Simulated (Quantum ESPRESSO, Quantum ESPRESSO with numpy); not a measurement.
# Strain and the band edges of NaMgBr3 (invented, perovskite type), part 2 of 2

Wanted: volume and shear deformation potentials of NaMgBr3 (invented, perovskite type), with elastic constants from the same runs. The cell was relaxed beforehand at this level; its volume lies 2.7 % under that of the starting entry.

Quantum ESPRESSO 7.5; DFT PBE, scalar-relativistic, plane waves, GBRV ultrasoft pseudopotentials.

So far. Step 6 (Ground state of the strained cell: uniform, -1 %): The run ends at a pressure of 0.83 GPa. Step 8 (Ground state of the strained cell: along z, +1 %): The run ends at a pressure of -0.25 GPa.

**10. Ground state of the strained cell: along z, -1 %**

The opposite sign, so that central differences cancel the even orders.

The cell differs from the one that the last finished run ended in (c 5.364 → 5.258 Å).

Input file scf.in:

```
&control
   calculation = 'scf'
   prefix = 'x'
   outdir = './tmp'
   pseudo_dir = './pseudo'
   tprnfor = .true.
   tstress = .true.
/
&system
   ibrav = 0
   nat = 5
   ntyp = 3
   ecutwfc = 45.0
   ecutrho = 270.0
   occupations = 'fixed'
   nbnd = 22
/
&electrons
   conv_thr = 1.0d-10
   mixing_beta = 0.7
   electron_maxstep = 100
/
ATOMIC_SPECIES
 Na     22.9898  Na.upf
 Mg     24.3050  Mg.upf
 Br     79.9040  Br.upf
CELL_PARAMETERS angstrom
     5.311130899    0.000000000    0.000000000
     0.000000000    5.311130899    0.000000000
     0.000000000    0.000000000    5.258019590
ATOMIC_POSITIONS crystal
 Na     0.000000000   0.000000000   0.000000000
 Mg     0.500000000   0.500000000   0.500000000
 Br     0.500000000   0.500000000   0.000000000
 Br     0.500000000   0.000000000   0.500000000
 Br     0.000000000   0.500000000   0.500000000
K_POINTS automatic
 4 4 4 0 0 0
```

Command:

```
$ OMP_NUM_THREADS=1 mpirun -n 4 pw.x -nk 4 -in scf.in > scf.out
```

Output:

```text
[banner, memory and clock lines left out]
Program PWSCF v.7.5

     Message from routine setup:
     using ibrav=0 with symmetry is DISCOURAGED, use correct ibrav instead

     G-vector sticks info

     bravais-lattice index     =            0
     lattice parameter (alat)  =      10.0366  a.u.
     unit-cell volume          =    1000.9049 (a.u.)^3
     number of atoms/cell      =            5
     number of atomic types    =            3
     number of electrons       =        40.00
[...]
atom    5 type  3   force =     0.00000000    0.00000000    0.00000000

     Total force =     0.000000     Total SCF correction =     0.000000

     Computing stress (Cartesian axis) and pressure

          total   stress  (Ry/bohr**3)                   (kbar)     P=        2.71
[...]
0.00000000   0.00001092   0.00000000            0.00        1.61        0.00
   0.00000000   0.00000000   0.00003351            0.00        0.00        4.93

     XML data file, charge density, pseudopotentials, collected wavefunctions
[key lines of the parts left out:]
!    total energy              =    -361.71467507 Ry
convergence has been achieved in  10 iterations
```

It took 16 s on 4 MPI ranks of Intel Xeon Platinum 8488C (Sapphire Rapids), shared host; peak memory 0.19 GiB.

The run ends at a pressure of 0.27 GPa.

**11. Strained cell: along z, -1 %**

Input file bands.in:

```
&control
  verbosity = 'high'
   calculation = 'bands'
   prefix = 'x'
   outdir = './tmp'
   pseudo_dir = './pseudo'
/
&system
  nbnd = 29
   ibrav = 0
   nat = 5
   ntyp = 3
   ecutwfc = 45.0
   ecutrho = 270.0
   occupations = 'fixed'
/
&electrons
  diago_full_acc = .true.
  diago_thr_init = 1.0d-9
   conv_thr = 1.0d-10
   mixing_beta = 0.7
   electron_maxstep = 100
/
ATOMIC_SPECIES
 Na     22.9898  Na.upf
 Mg     24.3050  Mg.upf
 Br     79.9040  Br.upf
CELL_PARAMETERS angstrom
     5.311130899    0.000000000    0.000000000
     0.000000000    5.311130899    0.000000000
     0.000000000    0.000000000    5.258019590
ATOMIC_POSITIONS crystal
 Na     0.000000000   0.000000000   0.000000000
 Mg     0.500000000   0.500000000   0.500000000
 Br     0.500000000   0.500000000   0.000000000
 Br     0.500000000   0.000000000   0.500000000
 Br     0.000000000   0.500000000   0.500000000
K_POINTS crystal
 2
   0.000000000  0.000000000  0.000000000 1
   0.500000000  0.500000000  0.500000000 1
```

Command:

```
$ OMP_NUM_THREADS=1 mpirun -n 4 pw.x -nk 4 -in bands.in > bands.out
```

Output:

```text
[banner, memory and clock lines left out]
Program PWSCF v.7.5

     Atomic positions and unit cell read from directory:
     ./tmp/x.save/

     Message from routine setup:
     using ibrav=0 with symmetry is DISCOURAGED, use correct ibrav instead

     Message from routine divide_et_impera:
     suboptimal parallelization: some nodes have no k-points

     G-vector sticks info

     bravais-lattice index     =            0
     lattice parameter (alat)  =      10.0366  a.u.
     unit-cell volume          =    1000.9049 (a.u.)^3
     number of atoms/cell      =            5
[...]
-73.0573 -49.6496 -39.8216 -39.8216 -39.8210 -21.5493 -21.5493 -21.5489
   -11.8869 -11.1172 -11.1063  -1.1964  -1.1794  -1.1794   1.1434   1.1434
     1.1539   1.4145   1.4267   1.4267   4.7410   5.1581   8.9655   8.9949
     9.0015   9.0015   9.0088  11.4820  11.4820

          k = 0.5000 0.5000 0.5051 (  5064 PWs)   bands (ev):

   -73.0573 -49.6496 -39.8216 -39.8216 -39.8210 -21.5494 -21.5494 -21.5491
   -11.3694 -11.3327 -11.3327  -2.8792  -0.4821  -0.4821  -0.4518   0.8334
     0.8382   1.9399   1.9649   1.9649   5.8339   7.7950   7.7950   7.8930
    10.7778  10.7957  10.7957  11.7344  11.7545

     XML data file, pseudopotentials, collected wavefunctions
```

Run time: 3.3 s. Hardware: 4 MPI ranks; peak memory 0.15 GiB.

From the highest filled level of the list; bands 1 to 20 are filled. Levels at the listed points:

```tsv
k1	k2	k3	band 18 (eV)	band 19 (eV)	band 20 (eV)	band 21 (eV)	band 22 (eV)	band 23 (eV)
0	0	0	-0.5504	-0.5382	-0.5382	2.776	3.193	7.001
0.5	0.5	0.5	-0.025	0	0	3.869	5.83	5.83
```

**12. Ground state of the strained cell: shear along [111], +1 %**

A shear along [111] gives the trigonal potential and C44.

The cell differs from the one that the last finished run ended in (c 5.258 → 5.312 Å, α 90.0 → 88.8°, β 90.0 → 88.8°, γ 90.0 → 88.8°).

scf.in: that of step 10 with these lines changed.

```diff
@@ -27,5 +27,5 @@
 CELL_PARAMETERS angstrom
-     5.311130899    0.000000000    0.000000000
-     0.000000000    5.311130899    0.000000000
-     0.000000000    0.000000000    5.258019590
+     5.311130899    0.053111309    0.053111309
+     0.053111309    5.311130899    0.053111309
+     0.053111309    0.053111309    5.311130899
 ATOMIC_POSITIONS crystal
```

Command:

```
$ OMP_NUM_THREADS=1 mpirun -n 4 pw.x -nk 4 -in scf.in > scf.out
```

Output:

```text
[banner, memory and clock lines left out]
Program PWSCF v.7.5

     Message from routine setup:
     using ibrav=0 with symmetry is DISCOURAGED, use correct ibrav instead

     G-vector sticks info

     bravais-lattice index     =            0
     lattice parameter (alat)  =      10.0376  a.u.
     unit-cell volume          =    1010.7138 (a.u.)^3
     number of atoms/cell      =            5
     number of atomic types    =            3
     number of electrons       =        40.00
[...]
atom    5 type  3   force =    -0.00000000    0.00000000    0.00000000

     Total force =     0.000000     Total SCF correction =     0.000000

     Computing stress (Cartesian axis) and pressure

          total   stress  (Ry/bohr**3)                   (kbar)     P=        0.14
[...]
-0.00001584   0.00000097  -0.00001584           -2.33        0.14       -2.33
  -0.00001584  -0.00001584   0.00000097           -2.33       -2.33        0.14

     XML data file, charge density, pseudopotentials, collected wavefunctions
[key lines of the parts left out:]
!    total energy              =    -361.71438757 Ry
convergence has been achieved in   9 iterations
```

Wall time 13 s (4 MPI ranks); peak memory 0.19 GiB; 53 s of CPU time.

The run ends at a pressure of 0.01 GPa.

**13. Strained cell: shear along [111], +1 %**

bands.in: that of step 11 with these lines changed.

```diff
@@ -28,5 +28,5 @@
 CELL_PARAMETERS angstrom
-     5.311130899    0.000000000    0.000000000
-     0.000000000    5.311130899    0.000000000
-     0.000000000    0.000000000    5.258019590
+     5.311130899    0.053111309    0.053111309
+     0.053111309    5.311130899    0.053111309
+     0.053111309    0.053111309    5.311130899
 ATOMIC_POSITIONS crystal
```

Command:

```
$ OMP_NUM_THREADS=1 mpirun -n 4 pw.x -nk 4 -in bands.in > bands.out
```

Output:

```text
[banner, memory and clock lines left out]
Program PWSCF v.7.5

     Atomic positions and unit cell read from directory:
     ./tmp/x.save/

     Message from routine setup:
     using ibrav=0 with symmetry is DISCOURAGED, use correct ibrav instead

     Message from routine divide_et_impera:
     suboptimal parallelization: some nodes have no k-points

     G-vector sticks info

     bravais-lattice index     =            0
     lattice parameter (alat)  =      10.0376  a.u.
     unit-cell volume          =    1010.7138 (a.u.)^3
     number of atoms/cell      =            5
[...]
-73.1657 -49.7401 -39.9304 -39.9304 -39.9264 -21.6406 -21.6389 -21.6389
   -11.9321 -11.1762 -11.1762  -1.2806  -1.2000  -1.2000   1.0278   1.0278
     1.1496   1.2675   1.4050   1.4050   4.6139   5.0831   8.8189   8.8189
     8.9438   9.0301   9.0301  11.2747  11.4318

          k = 0.4902 0.4902 0.4902 (  5130 PWs)   bands (ev):

   -73.1657 -49.7401 -39.9305 -39.9305 -39.9265 -21.6408 -21.6390 -21.6390
   -11.4408 -11.3853 -11.3853  -2.9111  -0.5374  -0.5033  -0.5033   0.7606
     0.7606   1.8667   1.8869   1.8869   5.7610   7.6736   7.6736   7.8345
    10.5517  10.7276  10.7276  11.4910  11.5221

     XML data file, pseudopotentials, collected wavefunctions
```

Wall time 3.2 s (4 MPI ranks); peak memory 0.15 GiB; 12 s of CPU time.

From the highest filled level of the list; bands 1 to 20 are filled. Levels at the listed points:

```tsv
k1	k2	k3	band 18 (eV)	band 19 (eV)	band 20 (eV)	band 21 (eV)	band 22 (eV)	band 23 (eV)
0	0	0	-0.6194	-0.4819	-0.4819	2.727	3.196	6.932
0.5	0.5	0.5	-0.0202	0	0	3.874	5.787	5.787
```

**14. Ground state of the strained cell: shear along [111], -1 %**

The opposite sign, so that central differences cancel the even orders.

The cell differs from the one that the last finished run ended in (α 88.8 → 91.1°, β 88.8 → 91.1°, γ 88.8 → 91.1°).

scf.in: that of step 12 with these lines changed.

```diff
@@ -27,5 +27,5 @@
 CELL_PARAMETERS angstrom
-     5.311130899    0.053111309    0.053111309
-     0.053111309    5.311130899    0.053111309
-     0.053111309    0.053111309    5.311130899
+     5.311130899   -0.053111309   -0.053111309
+    -0.053111309    5.311130899   -0.053111309
+    -0.053111309   -0.053111309    5.311130899
 ATOMIC_POSITIONS crystal
```

Command:

```
$ OMP_NUM_THREADS=1 mpirun -n 4 pw.x -nk 4 -in scf.in > scf.out
```

Output:

```text
[banner, memory and clock lines left out]
Program PWSCF v.7.5

     Message from routine setup:
     using ibrav=0 with symmetry is DISCOURAGED, use correct ibrav instead

     G-vector sticks info

     bravais-lattice index     =            0
     lattice parameter (alat)  =      10.0376  a.u.
     unit-cell volume          =    1010.7097 (a.u.)^3
     number of atoms/cell      =            5
     number of atomic types    =            3
     number of electrons       =        40.00
[...]
atom    5 type  3   force =     0.00000000    0.00000000    0.00000000

     Total force =     0.000000     Total SCF correction =     0.000000

     Computing stress (Cartesian axis) and pressure

          total   stress  (Ry/bohr**3)                   (kbar)     P=        0.14
[...]
0.00001555   0.00000095   0.00001555            2.29        0.14        2.29
   0.00001555   0.00001555   0.00000095            2.29        2.29        0.14

     XML data file, charge density, pseudopotentials, collected wavefunctions
[key lines of the parts left out:]
!    total energy              =    -361.71438824 Ry
convergence has been achieved in   9 iterations
```

Elapsed: 13 s, on 4 MPI ranks; peak memory 0.19 GiB; 50 s of CPU time.

The run ends at a pressure of 0.01 GPa.

**15. Strained cell: shear along [111], -1 %**

bands.in: that of step 13 with these lines changed.

```diff
@@ -28,5 +28,5 @@
 CELL_PARAMETERS angstrom
-     5.311130899    0.053111309    0.053111309
-     0.053111309    5.311130899    0.053111309
-     0.053111309    0.053111309    5.311130899
+     5.311130899   -0.053111309   -0.053111309
+    -0.053111309    5.311130899   -0.053111309
+    -0.053111309   -0.053111309    5.311130899
 ATOMIC_POSITIONS crystal
```

Command:

```
$ OMP_NUM_THREADS=1 mpirun -n 4 pw.x -nk 4 -in bands.in > bands.out
```

Output:

```text
[banner, memory and clock lines left out]
Program PWSCF v.7.5

     Atomic positions and unit cell read from directory:
     ./tmp/x.save/

     Message from routine setup:
     using ibrav=0 with symmetry is DISCOURAGED, use correct ibrav instead

     Message from routine divide_et_impera:
     suboptimal parallelization: some nodes have no k-points

     G-vector sticks info

     bravais-lattice index     =            0
     lattice parameter (alat)  =      10.0376  a.u.
     unit-cell volume          =    1010.7097 (a.u.)^3
     number of atoms/cell      =            5
[...]
-73.1657 -49.7402 -39.9319 -39.9277 -39.9277 -21.6400 -21.6400 -21.6387
   -11.9320 -11.1762 -11.1762  -1.2529  -1.2529  -1.1747   1.0083   1.0872
     1.0872   1.3373   1.3373   1.4253   4.6138   5.0831   8.8221   8.8221
     8.9151   9.0417   9.0417  11.3334  11.3334

          k = 0.5103 0.5103 0.5103 (  5184 PWs)   bands (ev):

   -73.1657 -49.7402 -39.9319 -39.9278 -39.9278 -21.6402 -21.6402 -21.6389
   -11.4221 -11.4221 -11.3671  -2.9110  -0.5272  -0.5272  -0.4892   0.7604
     0.7604   1.8756   1.8756   1.8891   5.7607   7.6215   7.7803   7.7803
    10.6132  10.6132  10.7801  11.5219  11.5882

     XML data file, pseudopotentials, collected wavefunctions
```

Run time: 3 s. Hardware: 4 MPI ranks; peak memory 0.15 GiB.

From the highest filled level of the list; bands 1 to 20 are filled. Levels at the listed points:

```tsv
k1	k2	k3	band 18 (eV)	band 19 (eV)	band 20 (eV)	band 21 (eV)	band 22 (eV)	band 23 (eV)
0	0	0	-0.5518	-0.5518	-0.4638	2.725	3.194	6.933
0.5	0.5	0.5	-0.0135	-0.0135	0	3.872	5.732	5.891
```

**16. Deformation potentials**

Levels of different cells share no zero. Differences between bands need none; single edges are taken against the potential at the nuclei and a deep semicore band.

This step: DFT PBE, scalar-relativistic, plane waves, GBRV ultrasoft pseudopotentials (Quantum ESPRESSO with numpy post-processing).

Numbers from this step:

```
bulk modulus                            : 25.9 GPa
conduction volume potential             : -1.541 eV, from the deepest semicore band
valence volume potential                : 2.342 eV, from the deepest semicore band
C11                                     : 46.7 GPa
C12                                     : 15.6 GPa
C44                                     : 11.6 GPa
effective acoustic potentials           : 1.54 eV, electrons, as the scattering model takes them: the volume part, with a shear part where a uniaxial potential or b and d were obtained; below cubic symmetry the r.m.s. over the strain directions that were run, each counted once
volume deformation potential of the gap : -3.883 eV, dE_gap/dlnV
pressure coefficient of the gap         : 149.7 meV/GPa
```

Central differences at +-0.01; hydro per unit volume strain; trig: xy = yz = xz; mean over a degenerate set; potential at the nuclei: smooth potential under a Gaussian of 0.2 Å, mean over atoms; neither reference gives absolute potentials. Deformation, by row:

```tsv
strain	band	point	kx (Å⁻¹)	ky (Å⁻¹)	kz (Å⁻¹)	dE/d(strain), from the electrostatic potential at the nuclei (eV)	the same from the deepest semicore band (eV)	lowest branch less the mean (eV)	highest branch less the mean (eV)
hydro	conduction	Γ	0	0	0	-3.914	-1.541	-	-
hydro	valence	R	-0.592	-0.592	-0.592	-0.031	2.342	0	0
zz	conduction	Γ	0	0	0	-3.935	-1.563	-	-
zz	valence	R	-0.592	-0.592	-0.592	-0.027	2.344	-0.833	1.666
trig	conduction	Γ	0	0	0	0.004	0.006	-	-
trig	valence	R	-0.592	-0.592	-0.592	-0.002	0	-1.124	0.562
```

One per cent more volume, by uniform scaling, moves the gap of 2.74 eV by -39 meV.

**17. Outcome**

- bulk modulus: 25.9 GPa
- conduction volume potential: -1.541 eV, from the deepest semicore band
- valence volume potential: 2.342 eV, from the deepest semicore band
- C11: 46.7 GPa
- C12: 15.6 GPa
- C44: 11.6 GPa
- effective acoustic potentials: 1.54 eV, electrons, as the scattering model takes them: the volume part, with a shear part where a uniaxial potential or b and d were obtained; below cubic symmetry the r.m.s. over the strain directions that were run, each counted once
- volume deformation potential of the gap: -3.883 eV, dE_gap/dlnV
- pressure coefficient of the gap: 149.7 meV/GPa

What this shows: The gap changes by -3.88 eV per unit of uniform volume strain, and by 150 meV per GPa of hydrostatic pressure. Uniform shrinking of the cell opens the gap. Differences between bands need no reference. Shifts of a single edge depend on the reference, and neither one used here is absolute. Spin–orbit coupling is left out, which can shift and split bands of the heavier elements. The structure was built on a prototype and is not known to exist; its stability against other structures was not tested. A zone-centre mode is imaginary: this structure is unstable and would distort.

[Launcher and loader lines and one remark on files are left out of these logs.]

[Logs are printed without paths, hosts, clocks, repeated set-up lines and the standing remarks that a program may print on its own settings, such as how far it seeks lower states.]

[Hosts, paths, dates, database ids (printed as entryN), source tags and the programs' standing remarks are cut or masked in the printed files.]
